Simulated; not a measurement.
# 2H-WSSe monolayer in a perpendicular field, part 3 of 3

Wanted: the out-of-plane response of the 2H-WSSe monolayer. A positive field points along +c.

Plane-wave DFT, PBE-D4, built-in PAW.

So far. Step 8 (Atoms held, field 0.35 V/Å): The dipole is 0.0563 e·Å, 0.0931 e·Å from its value without field, and the gap 1.781 eV. Step 9 (Response, atoms held): The induced dipole is that of a conductor 5.36 Å thick.

## Step 10: Relaxing in the field, field 0.1 V/Å

This step: plane-wave DFT, PBE-D4, built-in PAW.

Now the atoms may follow the field. A weak field makes forces of meV/Å to tens of meV/Å, so the force tolerance is set well below the usual one.

input.yaml reads:

```yaml
crystal:
  lattice:
    - [3.2184262271, 0.0, 0.0]
    - [-1.6092131135, 2.7872388729, 0.0]
    - [0.0, 0.0, 21.2606145928]
  atoms:
    - { symbol: Se, position: [0.3333333333, 0.6666666667, 0.4233179601] }
    - { symbol: W, position: [0.0, 0.0, 0.5041313069] }
    - { symbol: S, position: [0.3333333333, 0.6666666667, 0.5766820399] }
kpoints:
  mp_grid: { grid: [12, 12, 1] }
hamiltonian:
  xc: pbe
  dispersion: d4
scf:
  occupations: { method: fermi_dirac, width: 0.05 }
  convergence: { dr2_threshold: 1.0e-10 }
efield:
  axis: 3
  dipole_correction: true
  ramp_position: 0.97
  ramp_width: 0.06
  amplitude: 0.1
relax:
  f_tol: 0.001
  max_steps: 60
output:
  write_potential: true
  write_density: true
  volumetric_format: npy
```

Launch:

```
$ dft run input.yaml --threads 2 --pin off --max-ram 3072MiB --backend cpu --events-out ev --progress --plain --runs-dir out
```

Numbers of over 12 decimals in the logs are rounded to 6 here.

Log:

```text
[...]
Crystal: 3 atoms, lattice volume = 190.719 Å³
Basis set: ecut = 420 eV, 3803 PW (Γ), exchange–correlation on 48×48×288 points (8 copies of the dense FFT grid, shifted against one another)
Bands: 22, of which v1, the nominal top of the filled ones, is band 18 counted from 1 (17 counted from 0)
Symmetry: 6 space group operations
[...]
k-points: 19 of 144 (time reversal used)
[...]
SCF iter   1: F=—  HF=-16759.458546 eV  |F-HF|=—  |Δ(HF+E_count)|=         —  Δρ=2.21e-2  dr2=1.44e0  ethr=3.10e-3  p=0.028 e·Å  D=2.63e-2 V/Å  ΔV_dip=-0.56 eV  dr2_dipole=8.46e-2  V_vac-E_F(+/−)=6.38/5.03 eV  ⟨swp⟩=9.5  Hψ=2463  notcnv=0
[...]
SCF iter  15: F=-16759.093286 eV  HF=-16759.093286 eV  |F-HF|=4.73e-11  |Δ(HF+E_count)|=  1.46e-11  Δρ=5.09e-8  dr2=2.61e-11  ethr=1.00e-12  p=-0.010 e·Å  D=-9.71e-3 V/Å  ΔV_dip=0.21 eV  dr2_dipole=5.75e-12  V_vac-E_F(+/−)=5.57/3.45 eV  ⟨swp⟩=8.2  Hψ=2178  notcnv=0
SCF 1 converged in 15 iterations: F = -16759.093286 eV  dr2 = 2.61e-11
[...]
relax step   1: F+E_penalty+E_count = -16759.09328638 eV  Δ(F+E_penalty+E_count) = +0.000e0 eV  max|allowed force component| = 5.683e-3 eV/Å  Δτ_max = 0.0000 Å  (15 SCF iters, accepted)
[...]
SCF iter   7: F=-16759.093287 eV  HF=-16759.093287 eV  |F-HF|=1.09e-11  |Δ(HF+E_count)|=  1.31e-10  Δρ=7.00e-8  dr2=3.81e-12  ethr=1.00e-12  p=-0.010 e·Å  D=-9.69e-3 V/Å  ΔV_dip=0.21 eV  dr2_dipole=2.65e-13  V_vac-E_F(+/−)=5.57/3.45 eV  ⟨swp⟩=8.6  Hψ=2288  notcnv=0
SCF 2 converged in 7 iterations: F = -16759.093287 eV  dr2 = 3.81e-12
relax step   2: F+E_penalty+E_count = -16759.09328660 eV  Δ(F+E_penalty+E_count) = -2.142e-7 eV  max|allowed force component| = 3.640e-3 eV/Å  Δτ_max = 0.0002 Å  (7 SCF iters, accepted)
SCF iter   1: F=—  HF=-16759.093273 eV  |F-HF|=—  |Δ(HF+E_count)|=         —  Δρ=5.24e-6  dr2=7.48e-8  ethr=1.97e-9  p=-0.010 e·Å  D=-9.69e-3 V/Å  ΔV_dip=0.21 eV  dr2_dipole=2.38e-9  V_vac-E_F(+/−)=5.57/3.45 eV  ⟨swp⟩=2.1  Hψ=894  notcnv=0
[...]
SCF iter   6: F=-16759.093287 eV  HF=-16759.093287 eV  |F-HF|=1.09e-10  |Δ(HF+E_count)|=  3.64e-12  Δρ=1.61e-7  dr2=2.25e-11  ethr=1.00e-12  p=-0.010 e·Å  D=-9.69e-3 V/Å  ΔV_dip=0.21 eV  dr2_dipole=2.98e-13  V_vac-E_F(+/−)=5.57/3.45 eV  ⟨swp⟩=7.9  Hψ=2658  notcnv=0
SCF 3 converged in 6 iterations: F = -16759.093287 eV  dr2 = 2.25e-11
relax step   3: F+E_penalty+E_count = -16759.09328693 eV  Δ(F+E_penalty+E_count) = -3.343e-7 eV  max|allowed force component| = 2.153e-4 eV/Å  Δτ_max = 0.0001 Å  (6 SCF iters, accepted)
[...]
the band table was solved once a step of the walk had ended and its energy, with any forces and stress, was formed, with the checks that follow a solve (2338 applications of the Hamiltonian). They found nothing against the state; the energy, forces and stress were not computed again (output.eigenvalues in the input reference)
SCF converged after 6 iterations
Free energy (F): -16759.093287 eV
[...]
Internal energy: -16759.093287 eV  (E = F + TS)
E sigma→0 (E₀):  -16759.093287 eV
Fermi energy:    0.633150 eV
Dipole field:    D = -0.009695 V/Å  (p = -0.010219 e·Å, saw-weighted, corrected)
Work function:   not extracted (applied field tilts the vacuum); planar V_es + V_field profile in the machine report
[...]
--- Forces (eV/Å), atoms counted from 1 ---
  atom   1  Se     0.00000000    -0.00000000     0.00010271
  atom   2  W      0.00000000     0.00000000     0.00011219
  atom   3  S      0.00000000     0.00000000    -0.00021546
  max |Σ_I F_I| component: 5.52e-7 eV/Å
--- Band table (eV; the first three rows and the last of 19) ---
  k-point 0: bands = [... 14 lower, -2.5523, -1.4413, -1.4413, -0.3816, 2.7569, 2.7569, 2.9929, 2.9929]
  k-point 1: bands = [... 14 lower, -2.6844, -1.5963, -1.4819, -0.4149, 2.5403, 2.6416, 2.8026, 3.0189]
  k-point 2: bands = [... 14 lower, -2.6482, -1.8647, -1.6676, -0.6285, 1.9557, 2.5520, 2.5940, 3.4371]
  k-point 18: bands = [... 14 lower, -4.0315, -3.5344, -2.6098, -0.2317, 1.5917, 2.8332, 3.5925, 5.1193]
--- Relaxed structure (3 steps of the walk, 3 accepted, 0 SCFs on fresh bases) ---
  F+E_penalty+E_count = -16759.09328693 eV   max|allowed force component| = 2.153e-4 eV/Å
  atoms:
    - { symbol: Se, position: [0.333333, 0.666667, 0.423322] }
    - { symbol: W, position: [0, -3.700997058389259e-17, 0.504125] }
    - { symbol: S, position: [0.333333, 0.666667, 0.576684] }
```

Wall time 9.1 s (2 threads of Intel Xeon 6975P-C (Granite Rapids), shared host); peak memory 0.47 GiB; 14 s of CPU time.

Hardly anything moved in the relaxation; the energy changed by under 0.2 meV an atom.

Numbers from this step:

```
dipole along the normal : -0.01022 e·Å
```

The relaxation took 3 steps and lowered the energy by 5.5e-7 eV; the largest force on the free atoms ends at 2.1e-4 eV/Å.

The dipole is -0.0102 e·Å, 0.0266 e·Å from its value without field, and the gap on the mesh 1.791 eV.

## Step 11: Relaxing in the field, field -0.1 V/Å

The opposite sign, again from the field-free geometry; the difference of the two cancels what relaxes without a field.

input.yaml: that of step 10 with these lines changed.

```diff
@@ -22,3 +22,3 @@
   ramp_width: 0.06
-  amplitude: 0.1
+  amplitude: -0.1
 relax:
```

Log:

```text
[...]
Crystal: 3 atoms, lattice volume = 190.719 Å³
Basis set: ecut = 420 eV, 3803 PW (Γ), exchange–correlation on 48×48×288 points (8 copies of the dense FFT grid, shifted against one another)
Bands: 22, of which v1, the nominal top of the filled ones, is band 18 counted from 1 (17 counted from 0)
Symmetry: 6 space group operations
[...]
k-point 18: bands = [... 14 lower, -4.0212, -3.5259, -2.6010, -0.2190, 1.6028, 2.8446, 3.6064, 5.1324]
--- Relaxed structure (3 steps of the walk, 3 accepted, 0 SCFs on fresh bases) ---
  F+E_penalty+E_count = -16759.10064703 eV   max|allowed force component| = 3.087e-4 eV/Å
  atoms:
    - { symbol: Se, position: [0.333333, 0.666667, 0.423312] }
    - { symbol: W, position: [0, -3.70044639268377e-17, 0.504138] }
    - { symbol: S, position: [0.333333, 0.666667, 0.576681] }
[key lines of the parts left out:]
SCF converged after 6 iterations
Free energy (F): -16759.100647 eV
Fermi energy:    0.647659 eV
Dipole field:    D = -0.060132 V/Å  (p = -0.063378 e·Å, saw-weighted, corrected)
```

It took 9.2 s on 2 threads; peak memory 0.47 GiB; 16 s of CPU time.

Hardly anything moved in the relaxation; the energy changed by under 0.2 meV an atom.

Numbers from this step:

* dipole along the normal: -0.06338 e·Å

The relaxation took 3 steps and lowered the energy by 7.7e-7 eV; the largest force on the free atoms ends at 3.1e-4 eV/Å.

The dipole is -0.0634 e·Å, -0.0266 e·Å from its value without field, and the gap on the mesh 1.797 eV.

## Step 12: Response, atoms relaxed

This step: plane-wave DFT, PBE-D4, built-in PAW; response to a field along the normal, atoms relaxed.

The same analysis on the two relaxed runs holds the ionic part too; their mesh is coarser, so small differences from the held value can come from that.

Numbers from this step:

| Property | Result |
| --- | --- |
| equivalent conductor thickness p/(ε₀AE) | 5.362 Å |

The dipole of the cell by applied field:

```
applied field (V/Å)  dipole of the cell (e·Å)
            -0.1000                   -0.0634
             0.1000                   -0.0102
```

Local field over the applied field, running mean. From the potentials at -0.1 and 0.1 V/Å; running mean over 2.5 Å. Table of local field over applied field by z:

z (Å), local field over applied field and a bar:
```
     4.13      0.999 ##############################
     4.43      0.999 ##############################
     4.87      0.996 ##############################
     5.17      0.993 ##############################
     5.61      0.982 #############################
     5.91      0.967 #############################
     6.20      0.943 ############################
     6.64      0.876 ##########################
     6.94      0.806 ########################
     7.23      0.713 #####################
     7.68      0.558 ################
     7.97      0.451 #############
     8.42      0.288 #######
     8.71      0.191 ####
     9.01      0.122 ##
     9.45      0.068 #
     9.74      0.062 
    10.04      0.060 
    10.48      0.051 
    10.78      0.053 
    11.22      0.074 #
    11.52      0.084 #
    11.81      0.102 ##
    12.25      0.168 ####
    12.55      0.241 ######
    12.85      0.338 #########
    13.29      0.503 ##############
    13.58      0.609 ##################
    14.03      0.758 ######################
    14.32      0.840 #########################
    14.62      0.902 ###########################
    15.06      0.957 #############################
    15.35      0.976 #############################
    15.65      0.987 ##############################
    16.09      0.995 ##############################
    16.39      0.997 ##############################
    16.83      0.999 ##############################
    17.13      1.000 ##############################
```

Electrons, planar mean, per unit field. Table of induced electron density by z:

z (Å), induced electron density (e/Å³ per V/Å) and a bar from the least value:
```
     4.13    0.00000 ###############
     4.58    0.00001 ###############
     5.02    0.00002 ###############
     5.46    0.00006 ###############
     5.91    0.00015 ###############
     6.35    0.00037 ################
     6.79    0.00086 ##################
     7.23    0.00182 ######################
     7.68    0.00307 ############################
     8.12    0.00285 ###########################
     8.56   -0.00153 ########
     9.01    0.00109 ###################
     9.45    0.00361 ##############################
     9.89    0.00100 ###################
    10.34    0.00173 ######################
    10.93   -0.00069 ############
    11.37   -0.00172 #######
    11.81   -0.00112 ##########
    12.25   -0.00109 ##########
    12.70   -0.00169 ########
    13.14   -0.00346 
    13.58   -0.00284 ###
    14.03   -0.00148 ########
    14.47   -0.00065 ############
    14.91   -0.00027 ##############
    15.35   -0.00011 ##############
    15.80   -0.00004 ###############
    16.24   -0.00002 ###############
    16.68   -0.00001 ###############
    17.13    0.00000 ###############
```

The induced dipole is that of a conductor 5.36 Å thick.

## Step 13: The same run with other settings

This step: plane-wave DFT, PBE-D4, built-in PAW.

A run with a changed input: it repeats the earlier run at 0.1 V/Å with efield.dipole_correction from true to false and efield.ramp_width from 0.06 to 0.15.

input.yaml, the sections that differ from step 11:

```yaml
kpoints:
  mp_grid: { grid: [18, 18, 1] }
  band_path:
    path: [[0, 0, 0], [0.5, 0, 0], [0.33333333, 0.33333333, 0], [0, 0, 0]]
    npoints: 16
efield:
  axis: 3
  dipole_correction: false
  ramp_position: 0.97
  ramp_width: 0.15
  amplitude: 0.1
# crystal, hamiltonian, scf, output: as in step 11
# relax: removed
```

Log:

```text
[...]
Crystal: 3 atoms, lattice volume = 190.719 Å³
Basis set: ecut = 420 eV, 3803 PW (Γ)
Bands: 22, of which v1, the nominal top of the filled ones, is band 18 counted from 1 (17 counted from 0)
Symmetry: 6 space group operations
[...]
k-points: 37 of 324 (time reversal used)
[...]
SCF iter   1: F=—  HF=-16759.107143 eV  |F-HF|=—  |Δ(HF+E_count)|=         —  Δρ=3.81e-3  dr2=1.95e-1  ethr=1.77e-3  p=-0.064 e·Å  V_vac-E_F(+/−)=5.68/3.70 eV  ⟨swp⟩=9.1  Hψ=4690  notcnv=0
[...]
SCF iter  11: F=-16759.093350 eV  HF=-16759.093350 eV  |F-HF|=5.82e-11  |Δ(HF+E_count)|=  7.17e-10  Δρ=7.60e-8  dr2=3.85e-11  ethr=1.00e-12  p=-0.014 e·Å  V_vac-E_F(+/−)=5.48/3.70 eV  ⟨swp⟩=3.9  Hψ=2423  notcnv=0
SCF 1 converged in 11 iterations: F = -16759.093350 eV  dr2 = 3.85e-11
[...]
SCF converged after 11 iterations
Free energy (F): -16759.093350 eV
[...]
Internal energy: -16759.093350 eV  (E = F + TS)
E sigma→0 (E₀):  -16759.093350 eV
Fermi energy:    0.535882 eV
Dipole field:    D = -0.012974 V/Å  (p = -0.013674 e·Å, saw-weighted)
Work function:   not extracted (applied field tilts the vacuum); planar V_es + V_field profile in the machine report
[...]
--- Band table (eV; the first three rows and the last of 37) ---
  k-point 0: bands = [... 14 lower, -2.6467, -1.5354, -1.5354, -0.4769, 2.6620, 2.6620, 2.8982, 2.8982]
  k-point 1: bands = [... 14 lower, -2.6938, -1.6086, -1.5522, -0.4886, 2.5869, 2.6794, 2.7168, 2.8768]
  k-point 2: bands = [... 14 lower, -2.8368, -1.7879, -1.6163, -0.5520, 2.2282, 2.4924, 2.6406, 3.0403]
  k-point 36: bands = [... 14 lower, -4.1263, -3.6294, -2.7047, -0.3264, 1.4969, 2.7384, 3.4977, 5.0247]
```

Run time: 10 s. Hardware: 2 threads; peak memory 0.53 GiB.

```
                               quantity  this run  earlier run  difference
          dipole along the normal (e·Å)  -0.01367     -0.01023     -0.0034
                gap along the path (eV)     1.792        1.791      4.6e-4
smallest direct gap along the path (eV)     1.823        1.823     -1.2e-4
```

With the dipole correction off, the periodic images add a field of their own to the typed one.

What moves beyond 0.01 in its unit (for the dipole 0.5 % and 5e-5 e·Å): dipole along the normal (-0.00344 e·Å).

These numbers are not those of the isolated slab.

## Step 14: A changed input

An input spoilt on purpose, to show how the run answers: it repeats the earlier run at 0.1 V/Å with efield.axis from 3 to 2, and scf.max_iter set to 75.

input.yaml: that of step 13 with these lines changed.

```diff
@@ -20,7 +20,8 @@
   convergence: { dr2_threshold: 1.0e-10 }
+  max_iter: 75
 efield:
-  axis: 3
-  dipole_correction: false
+  axis: 2
+  dipole_correction: true
   ramp_position: 0.97
-  ramp_width: 0.15
+  ramp_width: 0.06
   amplitude: 0.1
```

Log:

```text
Engine: dft, x86_64-unknown-linux-gnu
Pseudopotentials: kind: paw
Pseudopotential: Se, paw, valence charge 16, recommended cutoff 420 eV (normal), Se.paw
Pseudopotential: W, paw, valence charge 14, recommended cutoff 420 eV (normal), W.paw
Pseudopotential: S, paw, valence charge 6, recommended cutoff 420 eV (normal), S.paw
Functional definition: PBE
  parameter kappa = 0.804
  parameter beta = 0.066725
  exchange = pbe_x(kappa = kappa, mu = beta*pi^2/3)
  correlation = pbe_c(beta = beta)
Crystal: 3 atoms, lattice volume = 190.719 Å³
Basis set: ecut = 420 eV, 3803 PW (Γ)
Bands: 22, of which v1, the nominal top of the filled ones, is band 18 counted from 1 (17 counted from 0)
Symmetry: 2 space group operations
k-points: 91 of 324 (time reversal used)
Non-local potential: Se, projectors of the file, l = 0: 2, l = 1: 2, l = 2: 3, l = 3: 1
Non-local potential: W, projectors of the file, l = 0: 3, l = 1: 2, l = 2: 2, l = 3: 1
Non-local potential: S, projectors of the file, l = 0: 2, l = 1: 2, l = 2: 2
PAW form: soft (Blöchl's): semilocal exchange-correlation on the pseudo side does not see the compensation charge
PAW one-centre angular grid: Se, 590 points (default); XC on 64 Gauss nodes
PAW one-centre angular grid: W, 590 points (default); XC on 64 Gauss nodes
PAW one-centre angular grid: S, 110 points (default); XC on 64 Gauss nodes
Initial density: superposition of atomic densities (neutral atoms: chi_scale 0, normalization atom, screened)
Initial wavefunctions: pseudopotential atomic-orbital guess
Functional: x = pbe(κ = 0.804, μ = 0.219515), c = pbe(β = 0.066725)
Error: efield: ion 1 (W) at fractional coordinate 0.0000 along the field axis lies inside the sawtooth ramp with 2 of the planes that the density is read on at each end, [0.8867, 0.1133] — the ramp must sit in vacuum (an ion there feels the fictitious reversed slope); set or move the ramp (efield.ramp_position / ramp_width) or move the geometry
```

The job ended after 0.53 s (2 threads; peak memory 0.41 GiB).

The input was rejected at the start.

The program's message: “Error: efield: ion 1 (W) at fractional coordinate 0.0000 along the field axis lies inside the sawtooth ramp with 2 of the planes that the density is read on at each end, [0.8867, 0.1133] — the ramp mu …”

The fault put into the input: the field along an axis without vacuum.

## Step 15: Summary of results

```
gap without field                             : 1.79 eV
ionisation energy, upper face                 : 5.76 eV
electron affinity, upper face                 : 3.97 eV
step between the vacuum levels                : 0.742 eV
equivalent conductor thickness, atoms held    : 5.36 Å
equivalent conductor thickness, atoms relaxed : 5.36 Å
```

In words: The induced dipole equals that of a perfect conductor 5.36 Å thick, while the outer atoms lie 3.26 Å apart; an out-of-plane ε follows only once a thickness t is chosen, by 1 − 1/ε = 5.36 Å / t. The two faces differ: the vacuum level above lies 0.74 eV higher than the one below. The gap goes from 1.79 eV to 1.78 eV at 0.35 V/Å. Semilocal functionals give gaps that are too small, and excitons are not included. Spin-orbit coupling is left out, which matters for the bands of elements this heavy.

[Logs are printed without paths, hosts, clocks, repeated set-up lines and the standing remarks that a program may print on its own settings, such as how far it seeks lower states.]

[Hosts, paths, dates, database ids (printed as entryN), source tags and the programs' standing remarks are cut or masked in the printed files.]

[Maps of the electrostatic potential energy from the program leave out the sawtooth potential of an applied field or a dipole correction, so their vacuum need not be flat; planar profiles and work functions include it.]
